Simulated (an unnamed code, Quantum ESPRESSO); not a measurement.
# Mode couplings of AlPt in the L11 ordering in a second program, part 2 of 6

Each step names its level of theory.

So far. Step 2 (Relaxing tightly for phonons): The largest force is now zero by symmetry and the largest stress component 0.0046 GPa. Step 3 (Second program, ground state): With these potentials, mesh and smearing the cell is at -0.68 GPa. The relaxed cell has a = 2.893, c = 12.140 Å (conventional setting).

The structure was built from a prototype and need not be the compound's stable phase.

### 4. Phonons and couplings with ph.x: Gaussian smearing of 0.2 eV

Level of this step: DFT PBEsol, scalar-relativistic, plane waves, GBRV ultrasoft pseudopotentials (Quantum ESPRESSO).

ph.x gives each mode's frequency and linewidth; λ of a mode follows from Gaussian double-delta sums over the k mesh, here at four widths.

File ph.in:

```
phonons and couplings
 &inputph
    prefix='x',
    outdir='./tmp',
    tr2_ph=1.0d-15,
    fildyn='x.dyn',
    fildvscf='dvscf',
    ldisp=.true.,
    nq1=2,
    nq2=2,
    nq3=2,
    electron_phonon='simple',
    el_ph_ngauss=0,
    el_ph_sigma=0.00734986,
    el_ph_nsigma=4,
    alpha_mix(1)=0.5,
    amass(1)=26.9815,
    amass(2)=195.084,
 /
```

The run is started by

```bash
$ OMP_NUM_THREADS=1 mpirun -n 4 ph.x -nk 4 -in ph.in > ph.x.log
```

What it wrote:

```text
[banner, memory and clock lines left out]
Program PHONON v.7.5

     ./tmp/x.save/

     IMPORTANT: XC functional enforced from input :
     Exchange-correlation= PBESOL
                           (   1   4  10   8   0   0   0)
     Any further DFT definition will be discarded
     Please, verify this is what you really want

     G-vector sticks info

     negative rho (up, down):  1.752E-01 0.000E+00
     Reading collected, re-writing distributed wavefunctions in ./tmp/

     Dynamical matrices for ( 2, 2, 2)  uniform grid of q-points
     (   4 q-points):
       N         xq(1)         xq(2)         xq(3)
       1   0.000000000   0.000000000   0.000000000
       2   0.252610203   0.252610203  -0.817514181
       3   0.505220407  -0.564903977  -0.564903977
       4  -0.312293774  -0.312293774  -0.312293774

     Number and degeneracy of irreps per q-point
       N         xq(1)         xq(2)         xq(3)   N irreps
       1   0.000000000   0.000000000   0.000000000       4
        1   1   2   2
       2   0.252610203   0.252610203  -0.817514181       6
     No degeneracy
       3   0.505220407  -0.564903977  -0.564903977       6
     No degeneracy
       4  -0.312293774  -0.312293774  -0.312293774       4
        1   2   1   2

     Saving dvscf to file. Distribute only q points, not irreducible representations.

     Calculation of q =    0.0000000   0.0000000   0.0000000

     phonons and couplings

     bravais-lattice index     =            0
     lattice parameter (alat)  =       8.2730  a.u.
     unit-cell volume          =     197.9097 (a.u.)^3
     number of atoms/cell      =            2
     number of atomic types    =            2
     kinetic-energy cut-off    =      45.0000  Ry
     charge density cut-off    =     360.0000  Ry
     convergence threshold     =      1.0E-15
     beta                      =       0.5000
     number of iterations used =            4
     Exchange-correlation= PBESOL
                           (   1   4  10   8   0   0   0)

     celldm(1)=    8.27300  celldm(2)=    0.00000  celldm(3)=    0.00000
     celldm(4)=    0.00000  celldm(5)=    0.00000  celldm(6)=    0.00000

     crystal axes: (cart. coord. in units of alat)
               a(1) = (  0.8452  0.3779  0.3779 )
               a(2) = (  0.3779  0.8452  0.3779 )
               a(3) = (  0.3779  0.3779  0.8452 )

     reciprocal axes: (cart. coord. in units 2 pi/alat)
               b(1) = (  1.6350 -0.5052 -0.5052 )
               b(2) = ( -0.5052  1.6350 -0.5052 )
               b(3) = ( -0.5052 -0.5052  1.6350 )

     Atoms inside the unit cell:

     Cartesian axes

     site n.  atom      mass           positions (alat units)
        1  Al     26.9815   tau(    1) = (    0.00000    0.00000    0.00000  )
        2  Pt    195.0840   tau(    2) = (    0.80053    0.80053    0.80053  )

     Computing dynamical matrix for
                    q = (   0.0000000   0.0000000   0.0000000 )

     13 Sym.Ops. (with q -> -q+G )

     G cutoff =  624.1210  (  22889 G-vectors)     FFT grid: ( 50, 50, 50)
     G cutoff =  312.0605  (   8091 G-vectors)  smooth grid: ( 36, 36, 36)

     number of k points=    65  Gaussian smearing, width (Ry)=  0.0147

     PseudoPot. # 1 for Al read from file:
     ./pseudo/Al.upf
     Pseudo is Ultrasoft + core correction, Zval =  3.0
     Using radial grid of  893 points,  3 beta functions with:
                l(1) =   0
                l(2) =   1
                l(3) =   2
     Q(r) pseudized with  8 coefficients,  rinner =    0.900   0.900   0.900
                                                       0.900   0.900

     PseudoPot. # 2 for Pt read from file:
     ./pseudo/Pt.upf
     Pseudo is Ultrasoft + core correction, Zval = 16.0
     Using radial grid of  985 points,  6 beta functions with:
                l(1) =   0
                l(2) =   0
                l(3) =   1
                l(4) =   1
                l(5) =   2
                l(6) =   2
     Q(r) pseudized with  8 coefficients,  rinner =    1.300   1.300   1.300
                                                       1.300   1.300

     Mode symmetry, D_3d (-3m)  point group:

     Atomic displacements:
     There are    4 irreducible representations

     Representation     1      1 modes -  To be done

     Representation     2      1 modes -  To be done

     Representation     3      2 modes -  To be done

     Representation     4      2 modes -  To be done

     Alpha used in Ewald sum =   2.8000

     negative rho (up, down):  1.752E-01 0.000E+00

     Representation #   1 mode #   1

     Self-consistent Calculation

     Pert. #  1: Fermi energy shift (Ry) =     0.0000E+00     0.0000E+00

      thresh= 1.000E-02 alpha_mix =  0.500 |ddv_scf|^2 =  9.007E-07

     Pert. #  1: Fermi energy shift (Ry) =     2.7573E-25     0.0000E+00

      thresh= 9.491E-05 alpha_mix =  0.500 |ddv_scf|^2 =  1.730E-07

     Pert. #  1: Fermi energy shift (Ry) =     6.8932E-26     0.0000E+00

      thresh= 4.160E-05 alpha_mix =  0.500 |ddv_scf|^2 =  7.120E-09

     Pert. #  1: Fermi energy shift (Ry) =     0.0000E+00     0.0000E+00

      thresh= 8.438E-06 alpha_mix =  0.500 |ddv_scf|^2 =  1.580E-11

     Pert. #  1: Fermi energy shift (Ry) =     1.7233E-26     0.0000E+00

      thresh= 3.975E-07 alpha_mix =  0.500 |ddv_scf|^2 =  1.410E-12

     Pert. #  1: Fermi energy shift (Ry) =     0.0000E+00     0.0000E+00

      thresh= 1.188E-07 alpha_mix =  0.500 |ddv_scf|^2 =  3.038E-14

     Pert. #  1: Fermi energy shift (Ry) =     0.0000E+00     0.0000E+00

      thresh= 1.743E-08 alpha_mix =  0.500 |ddv_scf|^2 =  2.056E-16

     End of self-consistent calculation

     Convergence has been achieved

     Representation #   2 mode #   2

     Self-consistent Calculation

     Pert. #  1: Fermi energy shift (Ry) =     0.0000E+00     0.0000E+00

      thresh= 1.000E-02 alpha_mix =  0.500 |ddv_scf|^2 =  1.038E-04

     Pert. #  1: Fermi energy shift (Ry) =     0.0000E+00     0.0000E+00

      thresh= 1.019E-03 alpha_mix =  0.500 |ddv_scf|^2 =  1.928E-05

     Pert. #  1: Fermi energy shift (Ry) =     0.0000E+00     0.0000E+00

      thresh= 4.391E-04 alpha_mix =  0.500 |ddv_scf|^2 =  6.346E-08

     Pert. #  1: Fermi energy shift (Ry) =     0.0000E+00     0.0000E+00

      thresh= 2.519E-05 alpha_mix =  0.500 |ddv_scf|^2 =  6.452E-10

     Pert. #  1: Fermi energy shift (Ry) =     0.0000E+00     0.0000E+00

      thresh= 2.540E-06 alpha_mix =  0.500 |ddv_scf|^2 =  2.776E-11

     Pert. #  1: Fermi energy shift (Ry) =     0.0000E+00     0.0000E+00

      thresh= 5.269E-07 alpha_mix =  0.500 |ddv_scf|^2 =  7.494E-13

     Pert. #  1: Fermi energy shift (Ry) =     0.0000E+00     0.0000E+00

[...]
PseudoPot. # 2 for Pt read from file:
     ./pseudo/Pt.upf
     Pseudo is Ultrasoft + core correction, Zval = 16.0
     Using radial grid of  985 points,  6 beta functions with:
[...]
Q(r) pseudized with  8 coefficients,  rinner =    1.300   1.300   1.300
                                                       1.300   1.300

     atomic species   valence    mass     pseudopotential
     Al                3.00    26.98150     Al( 1.00)
     Pt               16.00   195.08400     Pt( 1.00)

     12 Sym. Ops., with inversion, found

   Cartesian axes

     site n.     atom                  positions (alat units)
         1        Al     tau(   1) = (   0.0000000   0.0000000   0.0000000  )
         2        Pt     tau(   2) = (   0.8005283   0.8005283   0.8005283  )

     number of k points=   130  Gaussian smearing, width (Ry)=  0.0147

     Number of k-points >= 100: set verbosity='high' to print them.

     Dense  grid:    22889 G-vectors     FFT dimensions: (  50,  50,  50)

     Smooth grid:     8091 G-vectors     FFT dimensions: (  36,  36,  36)

     The potential is recalculated from file :
     ./tmp/_ph0/x.q_4/x.save/charge-density

     negative rho (up, down):  1.752E-01 0.000E+00
     Starting wfcs are   16 atomic +    3 random wfcs

     Band Structure Calculation
     Davidson diagonalization with overlap

     ethr =  5.26E-11,  avg # of iterations = 17.0

     End of band structure calculation

     Number of k-points >= 100: set verbosity='high' to print the bands.

     the Fermi energy is    16.2598 ev

     Writing config to output data dir ./tmp/_ph0/x.q_4/x.save/ :
     XML data file

     phonons and couplings

     bravais-lattice index     =            0
     lattice parameter (alat)  =       8.2730  a.u.
     unit-cell volume          =     197.9097 (a.u.)^3
     number of atoms/cell      =            2
     number of atomic types    =            2
     kinetic-energy cut-off    =      45.0000  Ry
     charge density cut-off    =     360.0000  Ry
     convergence threshold     =      1.0E-15
     beta                      =       0.5000
     number of iterations used =            4
     Exchange-correlation= PBESOL
                           (   1   4  10   8   0   0   0)

     celldm(1)=    8.27300  celldm(2)=    0.00000  celldm(3)=    0.00000
     celldm(4)=    0.00000  celldm(5)=    0.00000  celldm(6)=    0.00000

     crystal axes: (cart. coord. in units of alat)
               a(1) = (  0.8452  0.3779  0.3779 )
               a(2) = (  0.3779  0.8452  0.3779 )
               a(3) = (  0.3779  0.3779  0.8452 )

     reciprocal axes: (cart. coord. in units 2 pi/alat)
               b(1) = (  1.6350 -0.5052 -0.5052 )
               b(2) = ( -0.5052  1.6350 -0.5052 )
               b(3) = ( -0.5052 -0.5052  1.6350 )

     Atoms inside the unit cell:

     Cartesian axes

     site n.  atom      mass           positions (alat units)
        1  Al     26.9815   tau(    1) = (    0.00000    0.00000    0.00000  )
        2  Pt    195.0840   tau(    2) = (    0.80053    0.80053    0.80053  )

     Computing dynamical matrix for
                    q = (  -0.3122938  -0.3122938  -0.3122938 )

     13 Sym.Ops. (with q -> -q+G )

     G cutoff =  624.1210  (  22889 G-vectors)     FFT grid: ( 50, 50, 50)
     G cutoff =  312.0605  (   8091 G-vectors)  smooth grid: ( 36, 36, 36)

     number of k points=   130  Gaussian smearing, width (Ry)=  0.0147

     PseudoPot. # 1 for Al read from file:
     ./pseudo/Al.upf
     Pseudo is Ultrasoft + core correction, Zval =  3.0
     Using radial grid of  893 points,  3 beta functions with:
[...]
l(2) =   1
                l(3) =   2
     Q(r) pseudized with  8 coefficients,  rinner =    0.900   0.900   0.900
                                                       0.900   0.900

     PseudoPot. # 2 for Pt read from file:
     ./pseudo/Pt.upf
     Pseudo is Ultrasoft + core correction, Zval = 16.0
     Using radial grid of  985 points,  6 beta functions with:
                l(1) =   0
                l(2) =   0
                l(3) =   1
                l(4) =   1
                l(5) =   2
                l(6) =   2
     Q(r) pseudized with  8 coefficients,  rinner =    1.300   1.300   1.300
                                                       1.300   1.300

     Mode symmetry, D_3d (-3m)  point group:

     Atomic displacements:
     There are    4 irreducible representations

     Representation     1      1 modes -  To be done

     Representation     2      2 modes -  To be done

     Representation     3      1 modes -  To be done

     Representation     4      2 modes -  To be done

     Alpha used in Ewald sum =   2.8000

     negative rho (up, down):  1.752E-01 0.000E+00

     Representation #   1 mode #   1

     Self-consistent Calculation

[...]
End of self-consistent calculation

     Convergence has been achieved

     Representation #   2 modes #   2   3

     Self-consistent Calculation

[...]
End of self-consistent calculation

     Convergence has been achieved

     Representation #   3 mode #   4

     Self-consistent Calculation

[...]
thresh= 8.196E-09 alpha_mix =  0.500 |ddv_scf|^2 =  3.201E-15

      thresh= 5.658E-09 alpha_mix =  0.500 |ddv_scf|^2 =  2.339E-17

     End of self-consistent calculation

     Convergence has been achieved

     Representation #   4 modes #   5   6

     Self-consistent Calculation

      thresh= 1.000E-02 alpha_mix =  0.500 |ddv_scf|^2 =  1.937E-08

      thresh= 1.392E-05 alpha_mix =  0.500 |ddv_scf|^2 =  4.385E-09

      thresh= 6.622E-06 alpha_mix =  0.500 |ddv_scf|^2 =  1.085E-11

      thresh= 3.295E-07 alpha_mix =  0.500 |ddv_scf|^2 =  1.563E-13

      thresh= 3.954E-08 alpha_mix =  0.500 |ddv_scf|^2 =  2.318E-14

      thresh= 1.522E-08 alpha_mix =  0.500 |ddv_scf|^2 =  8.498E-16

     End of self-consistent calculation

     Convergence has been achieved

     Number of q in the star =    1
     List of q in the star:
          1  -0.312293774  -0.312293774  -0.312293774

     Diagonalizing the dynamical matrix

     q = (   -0.312293774  -0.312293774  -0.312293774 )

 **************************************************************************
     freq (    1) =       1.786199 [THz] =      59.581170 [cm-1]
     freq (    2) =       1.786199 [THz] =      59.581170 [cm-1]
     freq (    3) =       3.598193 [THz] =     120.022786 [cm-1]
     freq (    4) =       5.367449 [THz] =     179.038838 [cm-1]
     freq (    5) =       5.367449 [THz] =     179.038838 [cm-1]
     freq (    6) =      11.388418 [THz] =     379.876731 [cm-1]
 **************************************************************************

     Mode symmetry, D_3d (-3m)  point group:

     freq (   1-   2) =         59.6  [cm-1]   --> E_g  L_3
     freq (   3-   3) =        120.0  [cm-1]   --> A_1g L_1
     freq (   4-   5) =        179.0  [cm-1]   --> E_u  L_3'
     freq (   6-   6) =        379.9  [cm-1]   --> A_2u L_2'

     Gaussian Broadening:   0.007 Ry, ngauss=   0
     DOS =  2.375673 states/spin/Ry/Unit Cell at Ef= 16.268724 eV
     double delta at Ef =  0.062472
[...]
Gaussian Broadening:   0.015 Ry, ngauss=   0
     DOS =  3.241213 states/spin/Ry/Unit Cell at Ef= 16.259767 eV
     double delta at Ef = 21.696184
[...]
Gaussian Broadening:   0.022 Ry, ngauss=   0
     DOS =  3.773895 states/spin/Ry/Unit Cell at Ef= 16.245433 eV
     double delta at Ef = 45.552078
[...]
lambda(    5)=  0.0014   gamma=    0.15 GHz
     lambda(    6)=  0.0133   gamma=    6.21 GHz

     Gaussian Broadening:   0.029 Ry, ngauss=   0
     DOS =  4.151594 states/spin/Ry/Unit Cell at Ef= 16.234612 eV
     double delta at Ef = 55.399623
     lambda(    1)=  0.2852   gamma=    3.61 GHz
     lambda(    2)=  0.2852   gamma=    3.61 GHz
     lambda(    3)=  0.0159   gamma=    0.81 GHz
     lambda(    4)=  0.0020   gamma=    0.23 GHz
     lambda(    5)=  0.0020   gamma=    0.23 GHz
     lambda(    6)=  0.0345   gamma=   17.74 GHz
```

This step gave:

* highest frequency, solved or plainly interpolated: 379.9 cm⁻¹
* omega log against width: 15.49, 15.02, 13.99, 13.83 meV, at widths 0.1 to 0.4 eV

As ph.x prints them, no sum rule imposed; at the zone centre the sum is no linewidth. Double-delta sums:

```
  q1    q2    q3  star  mode  omega (meV)  lambda_q, sigma 0.1 eV  lambda_q, sigma 0.2 eV  lambda_q, sigma 0.3 eV  lambda_q, sigma 0.4 eV  half width at sigma 0.2 (meV)
   0     0     0     1     1        -0.95                       0                       0                       0                       0                              0
   0     0     0     1     2        -0.95                       0                       0                       0                       0                              0
   0     0     0     1     3       -0.639                       0                       0                       0                       0                              0
   0     0     0     1     4        20.33                       0                 2.00e-4                  0.0042                  0.0096                        8.27e-5
   0     0     0     1     5        20.33                       0                 2.00e-4                  0.0042                  0.0096                        8.27e-5
   0     0     0     1     6        39.04                       0                       0                 3.00e-4                 7.00e-4                              0
   0     0  -0.5     3     1        10.34                  0.0136                  0.1043                  0.1124                  0.1035                       0.008354
   0     0  -0.5     3     2        11.37                  0.0412                  0.0966                  0.0899                    0.09                       0.009347
   0     0  -0.5     3     3        20.56                  0.0068                  0.0129                  0.0101                  0.0094                       0.004053
   0     0  -0.5     3     4        27.78                  0.0094                  0.0223                  0.0221                  0.0192                        0.01286
   0     0  -0.5     3     5        39.45                  0.0338                  0.1559                  0.1424                  0.1178                         0.1816
   0     0  -0.5     3     6        40.53                  0.0127                  0.0361                  0.0317                  0.0282                        0.04433
   0  -0.5  -0.5     3     1        10.63                  0.0028                  0.1215                  0.1401                  0.1166                        0.01026
   0  -0.5  -0.5     3     2        10.69                  0.0858                  0.0703                  0.0548                  0.0474                       0.005997
   0  -0.5  -0.5     3     3        17.84                 2.00e-4                  0.0115                  0.0256                  0.0301                        0.00273
   0  -0.5  -0.5     3     4        26.47                 2.00e-4                  0.0039                  0.0054                  0.0052                       0.002068
   0  -0.5  -0.5     3     5        37.01                 1.00e-4                  0.0035                  0.0088                  0.0115                       0.003557
   0  -0.5  -0.5     3     6        40.69                       0                 1.00e-4                 3.00e-4                  0.0011                        8.27e-5
-0.5  -0.5  -0.5     1     1        7.387                 8.00e-4                  0.1702                  0.2806                  0.2852                       0.006948
-0.5  -0.5  -0.5     1     2        7.387                 8.00e-4                  0.1702                  0.2806                  0.2852                       0.006948
-0.5  -0.5  -0.5     1     3        14.88                       0                  0.0018                  0.0092                  0.0159                        2.89e-4
-0.5  -0.5  -0.5     1     4         22.2                       0                 5.00e-4                  0.0014                   0.002                        2.07e-4
-0.5  -0.5  -0.5     1     5         22.2                       0                 5.00e-4                  0.0014                   0.002                        2.07e-4
-0.5  -0.5  -0.5     1     6         47.1                       0                  0.0017                  0.0133                  0.0345                       0.002812
```

Mean over the q mesh without its centre; few wavevectors enter, so none of the widths can be taken as converged. Table of coupling constant λ, lambda by Gaussian width:

```
Gaussian width (eV)  coupling constant λ, lambda
              0.100                       0.0888
              0.200                        0.323
              0.300                        0.360
              0.400                        0.338
```

λ runs from 0.0888 at 0.1 eV to 0.338 at 0.4 eV.

(Part 2 of 6 ends here.)

[Logs are printed without paths, hosts, clocks, repeated set-up lines and the standing remarks that a program may print on its own settings, such as how far it seeks lower states.]

[Hosts, paths, dates, database ids (printed as entryN), source tags and the programs' standing remarks are cut or masked in the printed files.]
